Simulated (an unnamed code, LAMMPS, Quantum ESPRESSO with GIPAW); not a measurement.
# P8O20: from melt to NMR spectrum, part 2 of 3

LAMMPS, the unnamed code and Quantum ESPRESSO with GIPAW; PBE.

So far: A classical quench; Relaxation by DFT.

### Step 3. Field gradients

Quadrupolar couplings follow from the ground-state density, with its shape near the nuclei restored by PAW, so they come from a single point.

This step: DFT, PBE, plane waves, PAW, scalar-relativistic, field gradients; PAW set soft_1, on the relaxed atoms.

input.yaml reads:

```yaml
crystal:
  lattice:
    - [7.3618371, -0.75828105, 0.31517448]
    - [-0.75828105, 7.6454745, -0.70841569]
    - [0.31517448, -0.70841569, 7.64407844]
  atoms:
    - { symbol: P, position: [0.45138394, 0.82570385, 0.8210343] }
    - { symbol: P, position: [0.18564452, 0.59008019, 0.2425435] }
[... 20 atom lines left out ...]
    - { symbol: O, position: [0.15754873, 0.51543281, 0.03492113] }
    - { symbol: O, position: [0.66590119, 0.81538028, 0.78741236] }
    - { symbol: O, position: [0.99507093, 0.76427763, 0.69321452] }
    - { symbol: O, position: [-0.01120466, 0.51064735, 0.3301398] }
    - { symbol: O, position: [0.34893014, 0.62140822, 0.76971202] }
    - { symbol: O, position: [0.71153642, 0.61273466, 0.50194469] }
  symmetry: { detect: false }
kpoints:
  mp_grid: { grid: [2, 2, 2] }
scf:
  occupations: { method: fixed }
hamiltonian:
  xc: pbe
  pseudopotentials: { kind: paw, frozen_core: stored, paw: { folder: soft_1 } }
output:
  forces: true
  stress: true
  efg: { quadrupole_moments_barn: { O: -0.02558 } }
  write_density: true
  write_potential: true
  elf: true
  volumetric_format: npy
```

Command:

```console
$ dft run input.yaml --threads 4 --pin off --max-ram 14336MiB --backend cpu --events-out ev --progress --plain --runs-dir out
```

What it wrote:

```text
[... set-up, SCF cycles and energies left out ...]
--- PAW observables at the nuclei: V_zz in 10²¹ V/m², potentials from the cell's mean, atoms counted from 1 ---
  atom   1  P  V_zz =    -7.533157   η = 0.1682   by run symmetry: not_imposed
            electrostatic potential = -1484.298579 V   contact ρ = none
  atom   2  P  V_zz =    -7.026020   η = 0.1268   by run symmetry: not_imposed
            electrostatic potential = -1484.191639 V   contact ρ = none
  atom   3  P  V_zz =    -7.155074   η = 0.1255   by run symmetry: not_imposed
            electrostatic potential = -1484.205289 V   contact ρ = none
  atom   4  P  V_zz =    -7.451209   η = 0.0591   by run symmetry: not_imposed
            electrostatic potential = -1484.210259 V   contact ρ = none
  atom   5  P  V_zz =    -7.708107   η = 0.1308   by run symmetry: not_imposed
            electrostatic potential = -1484.373965 V   contact ρ = none
  atom   6  P  V_zz =    -7.802708   η = 0.1297   by run symmetry: not_imposed
            electrostatic potential = -1484.407745 V   contact ρ = none
  atom   7  P  V_zz =    -7.674858   η = 0.1325   by run symmetry: not_imposed
            electrostatic potential = -1484.329799 V   contact ρ = none
  atom   8  P  V_zz =    -7.042168   η = 0.1294   by run symmetry: not_imposed
            electrostatic potential = -1484.237261 V   contact ρ = none
  atom   9  O  V_zz =    +7.937703   η = 0.0675   by run symmetry: not_imposed   C_q = -4.9096 MHz
            electrostatic potential = -618.096807 V   contact ρ = none
  atom  10  O  V_zz =   +15.409297   η = 0.3495   by run symmetry: not_imposed   C_q = -9.5310 MHz
            electrostatic potential = -615.166792 V   contact ρ = none
  atom  11  O  V_zz =   +15.655094   η = 0.1468   by run symmetry: not_imposed   C_q = -9.6830 MHz
            electrostatic potential = -615.349808 V   contact ρ = none
  atom  12  O  V_zz =    +8.114531   η = 0.0624   by run symmetry: not_imposed   C_q = -5.0190 MHz
            electrostatic potential = -617.841638 V   contact ρ = none
  atom  13  O  V_zz =    +7.693882   η = 0.0282   by run symmetry: not_imposed   C_q = -4.7588 MHz
            electrostatic potential = -617.940090 V   contact ρ = none
  atom  14  O  V_zz =    +7.929954   η = 0.0697   by run symmetry: not_imposed   C_q = -4.9048 MHz
            electrostatic potential = -617.873531 V   contact ρ = none
  atom  15  O  V_zz =    +8.010567   η = 0.0949   by run symmetry: not_imposed   C_q = -4.9547 MHz
            electrostatic potential = -617.818413 V   contact ρ = none
  atom  16  O  V_zz =    +8.406652   η = 0.1588   by run symmetry: not_imposed   C_q = -5.1997 MHz
            electrostatic potential = -617.986103 V   contact ρ = none
  atom  17  O  V_zz =   +16.361970   η = 0.2252   by run symmetry: not_imposed   C_q = -10.1202 MHz
            electrostatic potential = -615.122348 V   contact ρ = none
  atom  18  O  V_zz =   +14.879833   η = 0.3993   by run symmetry: not_imposed   C_q = -9.2035 MHz
            electrostatic potential = -615.294138 V   contact ρ = none
  atom  19  O  V_zz =   +14.993629   η = 0.4075   by run symmetry: not_imposed   C_q = -9.2739 MHz
            electrostatic potential = -615.202699 V   contact ρ = none
  atom  20  O  V_zz =   +14.608772   η = 0.3092   by run symmetry: not_imposed   C_q = -9.0358 MHz
            electrostatic potential = -615.097550 V   contact ρ = none
  atom  21  O  V_zz =   +14.817922   η = 0.4043   by run symmetry: not_imposed   C_q = -9.1652 MHz
            electrostatic potential = -615.217614 V   contact ρ = none
  atom  22  O  V_zz =    +8.095861   η = 0.1969   by run symmetry: not_imposed   C_q = -5.0075 MHz
            electrostatic potential = -617.970999 V   contact ρ = none
  atom  23  O  V_zz =   +15.750185   η = 0.1857   by run symmetry: not_imposed   C_q = -9.7418 MHz
            electrostatic potential = -615.120498 V   contact ρ = none
  atom  24  O  V_zz =   +15.609924   η = 0.2668   by run symmetry: not_imposed   C_q = -9.6551 MHz
            electrostatic potential = -615.253400 V   contact ρ = none
  atom  25  O  V_zz =    +7.900021   η = 0.1029   by run symmetry: not_imposed   C_q = -4.8863 MHz
            electrostatic potential = -618.008230 V   contact ρ = none
  atom  26  O  V_zz =   +15.143304   η = 0.3091   by run symmetry: not_imposed   C_q = -9.3665 MHz
            electrostatic potential = -615.109824 V   contact ρ = none
  atom  27  O  V_zz =   +15.398854   η = 0.2484   by run symmetry: not_imposed   C_q = -9.5245 MHz
            electrostatic potential = -615.284727 V   contact ρ = none
  atom  28  O  V_zz =   +14.955265   η = 0.3192   by run symmetry: not_imposed   C_q = -9.2502 MHz
            electrostatic potential = -615.153812 V   contact ρ = none
--- Band table (eV; the first three rows and the last of 8) ---
[...]
```

The job ended after 13 s (4 threads of Arm Neoverse V1, shared host; peak memory 1.2 GiB; 50 s of CPU time).

The largest coupling is 10.1 MHz, on O17 (bridging P-O-P).

Valence density in the ab plane at fractional z = 0.320, with atoms of P and O within 0.2 Å of it. It is the smooth field of the valence electrons, not physical close to the nuclei.

Ten steps, logarithmic in the rise over the least value, from '_' (0.0 e/Å³) to '@' (7.0 e/Å³), each cell a mean:
```
______..::----++##%%##==::....::::::..____
__..::--====----======::..____....________
__::==****++--::::::..____________________
..--**%%##++--..__________________________
..--**####++::..__________________________
..--==++++==::::....__________........____
::::--==========--::..____....::--::::....
==========++**##**==::____..--======------
##**++==++**%%@@%%**::....::==========++##
@@%%++==++##@@@@%%++::....::====::==++##@@
@@##++--==**##%%**--..__..--====--==**##@@
##++--::::--====--..____::==++++++==++**##
--::..__....::....____..==**####++------==
..____________________::++%%@@%%++--......
____________________..--**@@@@%%++::______
____________________..--++####**--..______
__________________..::--==++++==--....____
________........::--============--::::..__
______......::--++**##**++========--::..__
______....::--++##@@@@##++----======--..__
______....::--++%%@@@@**==::::--==--::..__
```
Columns run along a (7.4 Å), rows up along b (7.7 Å). Atoms in or near the plane, at fractional coordinates: P at (0.78, 0.52), O at (0.67, 0.32), O at (0.34, 0.55), O at (0.45, 0.03), O at (0.99, 0.51).

ELF in the ab plane at fractional z = 0.320, with atoms of P and O within 0.2 Å of it. It is the smooth field of the valence electrons, not physical close to the nuclei.

Ten even steps from '_' (0.00) to '@' (0.86), each cell a mean:
```
______..::::::**%%@@@@%%--__::++****==..__
__::==****++::::**%%%%++..__..::--::..____
::**@@@@@@%%--....----..__________________
==%%@@@@@@%%==____________________________
::##@@@@@@##--____________________________
__--**####==::..::::..________..::::..____
....::======++**##**--______..::----::....
****==::--##%%@@@@@@++____..--==++==----++
%%@@##--++@@##**@@@@**____::==--::::++##%%
**%%##==##@@****@@@@==____::--..__..##@@**
##%%++--**%%@@@@@@%%::____::--..__::%%@@**
@@%%--..==##%%@@%%==____::++##%%++--++%%@@
%%++..__::==++++--____--##%%@@@@%%--::**%%
==..________________..**@@%%**%%%%--__..==
____________________::##@@%%**%%##::______
______________________==##%%@@%%==..______
______..::::______......==####==::......__
____..----::....::++++==----==========--..
____..----::..--##%%%%%%**==++########++..
____..::--::--**%%####@@**==++##%%%%##++..
______....::==%%%%**##@@++::--**%%%%##==__
```
Columns run along a (7.4 Å), rows up along b (7.7 Å). Atoms in or near the plane, at fractional coordinates: P at (0.78, 0.52), O at (0.67, 0.32), O at (0.34, 0.55), O at (0.45, 0.03), O at (0.99, 0.51).

### Step 4. The SCF step for GIPAW

The magnetic response is built on the occupied wave functions of its own program, converged tightly since errors pass straight into the currents.

A patched development version of Quantum ESPRESSO. The PAW files were made with ld1.x from the pslibrary 1.0.0 recipes, with GIPAW reconstruction switched on.

scf.in reads:

```
&control
  calculation = 'scf'
  prefix = 'x'
  outdir = './tmp/'
  pseudo_dir = './'
/
&system
  ibrav = 0
  nat = 28
  ntyp = 2
  ecutwfc = 50
  ecutrho = 330
  nbnd = 80
  nosym = .true.
/
&electrons
  conv_thr = 1.0d-09
  mixing_beta = 0.7
  electron_maxstep = 100
/
ATOMIC_SPECIES
  P 30.974 P.pbe-n-kjpaw_psl.1.0.0-gipaw.UPF
  O 15.999 O.pbe-n-kjpaw_psl.1.0.0-gipaw.UPF
CELL_PARAMETERS angstrom
  7.36183710 -0.75828105 0.31517448
  -0.75828105 7.64547450 -0.70841569
  0.31517448 -0.70841569 7.64407844
ATOMIC_POSITIONS crystal
  P 0.45138394 0.82570385 0.82103430
  P 0.18564452 0.59008019 0.24254350
  P 0.31379779 0.96550645 0.18702280
  P 0.77621177 0.52023744 0.30808957
  P 0.79976670 0.68450945 0.69260571
  P 0.25324926 0.44298446 0.84754661
  P 0.61312840 0.32527149 0.80041785
  P 0.63474099 0.16128803 0.41993781
  O 0.12858831 0.31847285 0.72654965
  O 0.67284824 0.31501593 0.29692368
  O 0.74716948 0.51441749 0.79025311
  O 0.74367971 0.60477783 0.16286185
  O 0.78831247 0.07452626 0.43457320
  O 0.22305004 0.09872342 0.13919048
  O 0.34106324 0.54980134 0.31984488
  O 0.69619921 0.20935273 0.88477013
  O 0.45393325 0.03047869 0.34234966
  O 0.42797411 0.37636641 0.90415011
  O 0.17580803 0.79982606 0.25736333
  O 0.43945924 0.86154276 1.03501858
  O 0.54830860 0.26512108 0.59974023
  O 0.38695895 0.94780784 0.72893144
  O 0.15754873 0.51543281 0.03492113
  O 0.66590119 0.81538028 0.78741236
  O 0.99507093 0.76427763 0.69321452
  O -0.01120466 0.51064735 0.33013980
  O 0.34893014 0.62140822 0.76971202
  O 0.71153642 0.61273466 0.50194469
K_POINTS automatic
  2 2 2 1 1 1
```

Command:

```console
$ mpirun -np 4 pw.x -nk 2 -in scf.in > scf.out
```

What it wrote:

```text
bravais-lattice index     =            0
     lattice parameter (alat)  =      13.9981  a.u.
     unit-cell volume          =    2846.0039 (a.u.)^3
     number of atoms/cell      =           28
     number of atomic types    =            2
     number of electrons       =       160.00
     number of Kohn-Sham states=           80
     kinetic-energy cutoff     =      50.0000  Ry
     charge density cutoff     =     330.0000  Ry
     scf convergence threshold =      1.0E-09
     mixing beta               =       0.7000
     number of iterations used =            8  plain     mixing
     Exchange-correlation= SLA-PW-PBX-PBC
                           (   1   4   3   4   0   0   0)
[...]
P                 5.00    30.97400     P ( 1.00)
     O                 6.00    15.99900     O ( 1.00)

     No symmetry found
[...]
number of k points=     4
[...]
Dense  grid:   288085 G-vectors     FFT dimensions: (  81,  90,  90)

     Smooth grid:   135995 G-vectors     FFT dimensions: (  64,  72,  72)

     Check: negative core charge=   -0.000004

     Initial potential from superposition of free atoms

     starting charge     159.9987, renormalised to     160.0000
     Starting wfcs are  112 randomized atomic wfcs

     Self-consistent Calculation

     iteration #  1     ecut=    50.00 Ry     beta= 0.70
     Davidson diagonalization with overlap
     ethr =  1.00E-02,  avg # of iterations =  2.0

     total energy              =   -1270.35626012 Ry
     estimated scf accuracy    <      10.63090727 Ry

     iteration #  2     ecut=    50.00 Ry     beta= 0.70
     Davidson diagonalization with overlap
     ethr =  6.64E-03,  avg # of iterations =  8.5

     total energy              =   -1275.26498419 Ry
     estimated scf accuracy    <      13.32130024 Ry

     iteration #  3     ecut=    50.00 Ry     beta= 0.70
     Davidson diagonalization with overlap
     ethr =  6.64E-03,  avg # of iterations =  2.0

     total energy              =   -1274.83779063 Ry
     estimated scf accuracy    <       4.11169001 Ry

     iteration #  4     ecut=    50.00 Ry     beta= 0.70
     Davidson diagonalization with overlap
     ethr =  2.57E-03,  avg # of iterations =  6.8

     total energy              =   -1278.47183454 Ry
     estimated scf accuracy    <       3.89296941 Ry

     iteration #  5     ecut=    50.00 Ry     beta= 0.70
     Davidson diagonalization with overlap
     ethr =  2.43E-03,  avg # of iterations =  1.0

     total energy              =   -1278.06229522 Ry
     estimated scf accuracy    <       1.83476683 Ry

     iteration #  6     ecut=    50.00 Ry     beta= 0.70
     Davidson diagonalization with overlap
     ethr =  1.15E-03,  avg # of iterations =  5.0

     total energy              =   -1278.46714627 Ry
     estimated scf accuracy    <       0.25689148 Ry

[...]
total energy              =   -1278.57382865 Ry
[...]
iteration # 27     ecut=    50.00 Ry     beta= 0.70
     Davidson diagonalization with overlap
     ethr =  8.11E-12,  avg # of iterations =  4.2

     total energy              =   -1278.57382865 Ry
     estimated scf accuracy    <          4.4E-09 Ry

     iteration # 28     ecut=    50.00 Ry     beta= 0.70
     Davidson diagonalization with overlap
     ethr =  2.73E-12,  avg # of iterations =  5.0

     total energy              =   -1278.57382865 Ry
     estimated scf accuracy    <          1.6E-09 Ry

     iteration # 29     ecut=    50.00 Ry     beta= 0.70
     Davidson diagonalization with overlap
     ethr =  1.03E-12,  avg # of iterations =  4.5

     End of self-consistent calculation
     [one-electron energies left out]

!    total energy              =   -1278.57382865 Ry
     total all-electron energy =     -8484.819111 Ry
     estimated scf accuracy    <          8.7E-10 Ry

     The total energy is the sum of the following terms:
     one-electron contribution =    -561.03952910 Ry
     hartree contribution      =     356.23847854 Ry
     xc contribution           =    -186.68840339 Ry
     ewald contribution        =    -359.68758912 Ry
     one-center paw contrib.   =    -527.39678558 Ry

     convergence has been achieved in  29 iterations
[...]
JOB DONE.
```

(Part 2 of 3 ends here.)

[Banner, clock, file and message-heading lines were taken out of the pw.x and gipaw.x logs.]

[Logs are printed without paths, hosts, clocks, repeated set-up lines and the standing remarks that a program may print on its own settings, such as how far it seeks lower states.]

[Hosts, paths, dates, database ids (printed as entryN), source tags and the programs' standing remarks are cut or masked in the printed files.]

[Where a shifted k mesh is named, it is that of the shielding runs; field gradients and relaxations by the unnamed code can have run on the unshifted mesh.]

[This study's Quantum ESPRESSO runs used a patched development version (8.0dev).]
